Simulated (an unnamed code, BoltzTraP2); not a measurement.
# AlBAs2 (invented, CuAu-ordered zincblende type): band edges, effective masses and transport

How do electrons and holes move in AlBAs2 (invented, CuAu-ordered zincblende type)? Find the band edges, their curvature and the transport coefficients against doping.

Main program and level: unnamed code; DFT LDA, scalar-relativistic, plane waves, PAW.

Report form: the programs' logs are mostly left out.

## Step 1: Starting point

It takes space group P-4m2 (No. 115, tetragonal). The conventional cell has a = 3.666 Å, b = 3.666 Å, c = 5.185 Å, α = 90.00°, β = 90.00°, γ = 90.00°. B has 4 As at 2.25 Å nearest. Nearest to Al lie 4 As at 2.25 Å. As has 2 B at 2.25 Å and 2 Al at 2.25 Å nearest. Farther neighbours are not listed.

## Step 2: A first look on a coarse mesh

A coarse mesh with broad smearing shows cheaply whether there is a gap and how far the cell is from rest. The later settings follow from it.

Input file input.yaml:

```yaml
crystal:
  lattice:
    - [3.66607, 0.0, 0.0]
    - [0.0, 3.66607, 0.0]
    - [0.0, 0.0, 5.18461]
  atoms:
    - { symbol: B, position: [0.0, 0.0, 0.0] }
    - { symbol: Al, position: [0.5, 0.5, 0.5] }
    - { symbol: As, position: [0.0, 0.5, 0.25] }
    - { symbol: As, position: [0.5, 0.0, 0.75] }
kpoints:
  mp_grid: { grid: [6, 6, 4] }
hamiltonian:
  xc: lda
scf:
  occupations: { method: gaussian, width: 0.1 }
output:
  forces: true
  stress: true
  eigenvalues: true
```

Launch:

```bash
> dft run input.yaml --threads 2 --pin off --max-ram 5120MiB --backend cpu --events-out ev --progress --plain --runs-dir out
```

It took 2 s on 2 threads of Arm Neoverse V2, shared host; peak memory 0.34 GiB; 3.7 s of CPU time.

A gap read on the k-mesh alone can miss the band edges.

This step gave:

```
free energy                         : -10209.2996 eV
pressure                            : 5.180 GPa
energy per atom                     : -2552.3249 eV
volume per atom                     : 17.42 Å³
VBM k                               : 0, 0, 0
CBM k                               : -0.5, -0.5, 0
gap on the ground-state mesh        : 0.6583 eV
direct gap on the ground-state mesh : 1.175 eV
```

Force by atom:

```csv
atom,x (eV/Å),y (eV/Å),z (eV/Å),size
B1,0.00,0.00,0.00,0.00
Al2,0.00,0.00,0.00,0.00
As3,0.00,0.00,-3.82,3.82
As4,0.00,0.00,3.82,3.82
```

The cell starts compressed (5.2 GPa), and the mesh shows a gap of 0.66 eV.

## Step 3: Rough relaxation

The start is far from rest, so a rough relaxation on the coarse mesh comes first.

input.yaml: that of step 2 with these lines changed.

```diff
@@ -20 +20,6 @@
   eigenvalues: true
+relax:
+  adjacent_minimum: "off"
+  f_tol: 0.05
+  max_steps: 80
+  cell: { stress_tol: 0.5 }
```

Run time: 11 s. Hardware: 2 threads; peak memory 0.37 GiB.

Relaxation path:

```csv
step,energy less that of the first step (eV),largest force component (eV/Å),pressure (GPa),volume (Å³)
1,0.0000,3.8172,5.18,69.68
2,-0.7200,0.0959,2.31,69.03
3,-0.8060,0.2187,0.50,69.82
4,-0.8092,0.0318,-0.16,70.30
5*,-0.8097,0.0318,-0.15,70.30
```

Relaxation steps marked * repeat the geometry before them on a plane-wave basis chosen anew for their cell, so energy and pressure can jump there.

The run keeps the 8 symmetry operations that it works with, so distortions that break them were not tested.

```csv
"conventional cell, symmetrised",before,after,change
a (Å),3.666,3.617,-1.3 %
b (Å),3.666,3.617,-1.3 %
c (Å),5.185,5.373,+3.6 %
volume (Å³/atom),17.42,17.57,+0.9 %
```

The atoms that moved most (Å, as changes of fractional coordinates times the final cell):

```csv
atom,dx,dy,dz,length
As4,0.000,0.000,0.210,0.210
As3,0.000,0.000,-0.210,0.210
```

Final coordinates:

```xyz
4
Lattice="3.6172 0.0000 0.0000 0.0000 3.6172 0.0000 0.0000 0.0000 5.3727" Properties=species:S:1:pos:R:3 pbc="T T T"
B     0.0000    0.0000    0.0000
Al    1.8086    1.8086    2.6864
As    0.0000    1.8086    1.1337
As    1.8086    0.0000    4.2391
```

This step gave:

```
free energy                         : -10210.1093 eV
pressure                            : -0.1475 GPa
energy per atom                     : -2552.5273 eV
volume per atom                     : 17.57 Å³
CBM k                               : 0, 0, 0
gap on the ground-state mesh        : 0.5496 eV
direct gap on the ground-state mesh : 0.5496 eV
```

The relaxation ends with a largest force component of 0.032 eV/Å and a pressure of -0.15 GPa.

## Step 4: Relaxation

Gaps and masses hang on the geometry, which is therefore relaxed at this level first.

Input file input.yaml:

```yaml
crystal:
  lattice:
    - [3.6172077652, 0.0, 0.0]
    - [0.0, 3.6172077652, 0.0]
    - [0.0, 0.0, 5.3727161246]
  atoms:
    - { symbol: B, position: [0.0, 0.0, 0.0] }
    - { symbol: Al, position: [0.5, 0.5, 0.5] }
    - { symbol: As, position: [0.0, 0.5, 0.2110015427] }
    - { symbol: As, position: [0.5, 0.0, 0.7889984573] }
kpoints:
  mp_grid: { grid: [10, 10, 8] }
hamiltonian:
  xc: lda
scf:
  occupations: { method: gaussian, width: 0.02 }
output:
  forces: true
  stress: true
  eigenvalues: true
relax:
  adjacent_minimum: "off"
  f_tol: 0.005
  max_steps: 80
  cell: { stress_tol: 0.05 }
```

Run time: 36 s. Hardware: 2 threads; peak memory 0.47 GiB.

The steps of the relaxation:

```csv
step,energy less that of the first step (eV),largest force component (eV/Å),pressure (GPa),volume (Å³)
1,0.0000,0.0311,-0.17,70.30
2,-0.0003,0.0163,-0.04,70.18
3,-0.0003,0.0087,0.02,70.14
4,-0.0003,0.0001,0.00,70.15
5*,-0.0002,0.0001,0.00,70.15
```

Relaxation steps marked * repeat the geometry before them on a plane-wave basis chosen anew for their cell, so energy and pressure can jump there.

Forces are held to the 8 operations that the run works with; a distortion that breaks them can't arise in this run.

```csv
"conventional cell, symmetrised",before,after,change
a (Å),3.617,3.612,-0.2 %
b (Å),3.617,3.612,-0.2 %
c (Å),5.373,5.378,+0.1 %
volume (Å³/atom),17.57,17.54,-0.2 %
```

Final coordinates:

```xyz
4
Lattice="3.6116 0.0000 0.0000 0.0000 3.6116 0.0000 0.0000 0.0000 5.3785" Properties=species:S:1:pos:R:3 pbc="T T T"
B     0.0000    0.0000    0.0000
Al    1.8058    1.8058    2.6892
As    0.0000    1.8058    1.1328
As    1.8058    0.0000    4.2456
```

This step gave:

- free energy: -10210.1259 eV
- pressure: -0.001802 GPa
- energy per atom: -2552.5315 eV
- volume per atom: 17.54 Å³
- gap on the ground-state mesh: 0.5465 eV
- direct gap on the ground-state mesh: 0.5465 eV

## Step 5: Tighter thresholds

The runs that follow take small differences, which need a base closer to rest than an ordinary relaxation gives.

input.yaml, the sections that differ from step 4:

```yaml
crystal:
  lattice:
    - [3.6115566226, 0.0, 0.0]
    - [0.0, 3.6115566226, 0.0]
    - [0.0, 0.0, 5.3784622548]
  atoms:
    - { symbol: B, position: [0.0, 0.0, 0.0] }
    - { symbol: Al, position: [0.5, 0.5, 0.5] }
    - { symbol: As, position: [0.0, 0.5, 0.2106232952] }
    - { symbol: As, position: [0.5, 0.0, 0.7893767048] }
scf:
  occupations: { method: fixed }
relax:
  adjacent_minimum: "off"
  f_tol: 0.001
  max_steps: 60
  cell: { stress_tol: 0.01 }
# kpoints, hamiltonian, output: as in step 4
```

Wall time 17 s (2 threads); peak memory 0.45 GiB; 33 s of CPU time.

Little changed from the start: no atom moved by 0.005 Å and no cell edge by 0.1 %.

## Step 6: Bands over the whole zone

A mesh of 16×16×12 points at fixed density shows where the extrema lie and feeds the interpolation.

input.yaml, the sections that differ from step 5:

```yaml
kpoints:
  mp_grid: { grid: [10, 10, 8] }
  band_path:
    path:
      - [[0.0, 0.0, 0.0], [0.0, 0.5, 0.0], [0.5, 0.5, 0.0], [0.0, 0.0, 0.0], [0.0, 0.0, 0.5], [0.0, 0.5, 0.5], [0.5, 0.5, 0.5], [0.0, 0.0, 0.5]]
      - [[0.0, 0.5, 0.0], [0.0, 0.5, 0.5]]
      - [[0.5, 0.5, 0.0], [0.5, 0.5, 0.5]]
    npoints: 8
scf:
  occupations: { method: gaussian, width: 0.01 }
  n_extra_bands: 10
output:
  eigenvalues: true
  boltztrap: { nscf_kmesh: [16, 16, 12] }
checkpoint:
  read: start.run
  write: ck
  compress: false
  write_wavefunctions: false
  write_every: 100000
# crystal, hamiltonian: as in step 5
# relax: removed
```

Elapsed: 30 s, on 2 threads; peak memory 0.51 GiB; 60 s of CPU time.

Electronic bands along the path, in eV, zero at the Fermi level of the run; v1 is the highest filled band, c1 the lowest empty one:

```csv
point,v4,v3,v2,v1,c1,c2,c3,c4
Γ,-4.01,-0.83,-0.27,-0.27,0.27,0.52,2.81,2.93
halfway,-3.59,-3.39,-2.30,-0.49,0.88,2.79,3.50,3.57
X,-5.23,-4.39,-2.96,-0.99,1.74,3.31,3.75,4.73
halfway,-4.77,-4.46,-4.09,-2.87,1.19,2.13,2.85,3.16
M,-4.40,-4.01,-4.01,-3.29,0.39,0.39,0.83,1.02
halfway,-5.11,-4.01,-2.79,-2.33,1.04,2.80,4.12,4.33
Γ,-4.01,-0.83,-0.27,-0.27,0.27,0.52,2.81,2.93
halfway,-3.87,-2.38,-0.86,-0.86,0.42,1.14,2.53,3.93
Z,-3.71,-3.71,-1.36,-1.36,0.71,1.22,3.00,3.92
halfway,-3.36,-2.99,-2.44,-1.11,1.36,3.02,3.05,3.80
R,-2.90,-2.21,-2.12,-0.90,0.43,1.96,2.97,3.83
halfway,-5.01,-3.62,-3.06,-2.89,2.04,2.89,3.10,3.44
A,-5.10,-5.03,-4.71,-4.71,3.47,3.47,3.58,5.00
halfway,-4.71,-4.27,-2.41,-1.81,2.10,2.12,4.41,4.62
Z,-3.71,-3.71,-1.36,-1.36,0.71,1.22,3.00,3.92
jump to X,-5.23,-4.39,-2.96,-0.99,1.74,3.31,3.75,4.73
halfway,-3.43,-3.38,-2.93,-0.95,1.34,3.14,3.19,3.84
R,-2.90,-2.21,-2.12,-0.90,0.43,1.96,2.97,3.83
jump to M,-4.40,-4.01,-4.01,-3.29,0.39,0.39,0.83,1.02
halfway,-4.77,-4.40,-4.40,-4.10,1.52,1.52,1.83,2.41
A,-5.10,-5.03,-4.71,-4.71,3.47,3.47,3.58,5.00
```

The path shows a nearly direct (within 0.01 eV) gap of 0.54 eV (valence top at Γ, conduction bottom between M and Γ).

## Step 7: Locating the extrema

An extremum need not lie on a mesh point. Small steps around each candidate give slope and curvature, and a Newton step moves towards the true extremum.

input.yaml, the sections that differ from step 6:

```yaml
kpoints:
  mp_grid: { grid: [10, 10, 8] }
output:
  eigenvalues: true
  eigenstates:
    kpoints:
      - [0.4375, 0.4375, 0.0]
      - [0.465478541, 0.4375, 0.0]
      - [0.4375, 0.465478541, 0.0]
      - [0.4375, 0.4375, 0.041666667]
      - [0.457283816, 0.457283816, 0.0]
      - [0.457283816, 0.417716184, 0.0]
      - [0.457283816, 0.4375, 0.029462783]
      - [0.457283816, 0.4375, -0.029462783]
      - [0.4375, 0.457283816, 0.029462783]
      - [0.4375, 0.457283816, -0.029462783]
      - [0.409521459, 0.4375, 0.0]
      - [0.4375, 0.409521459, 0.0]
      - [0.4375, 0.4375, -0.041666667]
      - [0.417716184, 0.417716184, 0.0]
      - [0.417716184, 0.457283816, 0.0]
      - [0.417716184, 0.4375, -0.029462783]
      - [0.417716184, 0.4375, 0.029462783]
      - [0.4375, 0.417716184, -0.029462783]
      - [0.4375, 0.417716184, 0.029462783]
# crystal, hamiltonian, scf, checkpoint: as in step 6
```

It took 10 s on 2 threads; peak memory 0.47 GiB; 20 s of CPU time.

## Step 8: Search between mesh points

input.yaml, the sections that differ from step 7:

```yaml
output:
  eigenvalues: true
  eigenstates:
    kpoints:
      - [0.42337627, 0.42337627, 0.0]
      - [0.432702451, 0.42337627, 0.0]
      - [0.42337627, 0.432702451, 0.0]
      - [0.42337627, 0.42337627, 0.013888889]
      - [0.429970876, 0.429970876, 0.0]
      - [0.429970876, 0.416781665, 0.0]
      - [0.429970876, 0.42337627, 0.009820928]
      - [0.429970876, 0.42337627, -0.009820928]
      - [0.42337627, 0.429970876, 0.009820928]
      - [0.42337627, 0.429970876, -0.009820928]
      - [0.41405009, 0.42337627, 0.0]
      - [0.42337627, 0.41405009, 0.0]
      - [0.42337627, 0.42337627, -0.013888889]
      - [0.416781665, 0.416781665, 0.0]
      - [0.416781665, 0.429970876, 0.0]
      - [0.416781665, 0.42337627, -0.009820928]
      - [0.416781665, 0.42337627, 0.009820928]
      - [0.42337627, 0.416781665, -0.009820928]
      - [0.42337627, 0.416781665, 0.009820928]
# crystal, kpoints, hamiltonian, scf, checkpoint: as in step 7
```

Wall time 10 s (2 threads); peak memory 0.46 GiB; 20 s of CPU time.

## Step 9: Effective masses

The curvature is taken from levels at small steps around each extremum, in 13 directions and at two step lengths.

input.yaml, the sections that differ from step 8:

```yaml
output:
  eigenvalues: true
  eigenstates:
    kpoints:
      - [0.423005554, 0.423005554, 0.0]
      - [0.427603931, 0.423005554, 0.0]
      - [0.423005554, 0.427603931, 0.0]
      - [0.423005554, 0.423005554, 0.006848071]
      - [0.426257097, 0.426257097, 0.0]
      - [0.426257097, 0.419754011, 0.0]
      - [0.426257097, 0.423005554, 0.004842317]
      - [0.426257097, 0.423005554, -0.004842317]
      [... 204 more points cut here ...]
# crystal, kpoints, hamiltonian, scf, checkpoint: as in step 8
```

Wall time 23 s (2 threads); peak memory 0.46 GiB.

Numbers from this step:

```yaml
gap: 0.5328 eV
least_direct_gap_at_the_extrema: 0.5465 eV
```

Principal masses from central differences at 0.008 and 0.03 1/Å; none where several bands meet, where no mass tensor could be fitted or where the gap at the point is too small for a parabola. Band extrema:

```csv
band,point,k1,k2,k3,valleys in the zone,degeneracy,E - E_VBM (eV),direct gap there (eV),m1 (m_e),m2 (m_e),m3 (m_e),DOS mass of one valley (m_e),conductivity mass (m_e),non-parabolicity (1/eV)
conduction,Γ-M 0.85,0.423,0.423,0,4,1,0.5328,3.5,0.333,0.354,0.666,0.428,0.409,-
conduction,Γ,0,0,0,1,1,0.5465,0.5465,0.267,0.267,4.57,0.689,0.389,-
conduction,R,0,-0.5,-0.5,2,1,0.7048,1.327,0.172,0.196,0.415,0.241,0.225,-
valence,Γ,0,0,0,1,2,0,0.5465,-,-,-,-,-,-
```

Cartesian directions of the cell. Directional masses, by row:

```csv
band,point,branch from the edge,offset from the edge (eV),m along 100 (m_e),m along 010 (m_e),m along 001 (m_e),m along 110 (m_e),m along 101 (m_e),m along 011 (m_e),m along 111 (m_e)
conduction,Γ-M 0.85,1,0,0.462,0.462,0.333,0.669,0.387,0.387,0.499
conduction,Γ,1,0,0.268,0.268,4.4,0.267,0.506,0.506,0.389
conduction,R,1,0,0.172,0.415,0.196,0.243,0.183,0.267,0.225
valence,Γ,1,0,4.3,4.3,0.383,0.285,0.706,0.706,0.312
valence,Γ,2,0,0.0939,0.0939,0.383,0.135,0.15,0.15,0.172
```

The band alignment (eV, zero at the valence-band maximum):

```csv
,energy (eV)
conduction Γ-M 0.85,0.53
conduction Γ,0.55
conduction R,0.70
valence Γ,0.00
valence Γ,0.00
```

The refined gap is 0.533 eV, 14 meV under the value on the ground-state mesh, which misses an extremum.

(Part 1 of 2 ends here.)

[Launcher and loader lines and one remark on files are left out of these logs.]

[Logs are printed without paths, hosts, clocks, repeated set-up lines and the standing remarks that a program may print on its own settings, such as how far it seeks lower states.]

[Hosts, paths, dates, database ids (printed as entryN), source tags and the programs' standing remarks are cut or masked in the printed files.]
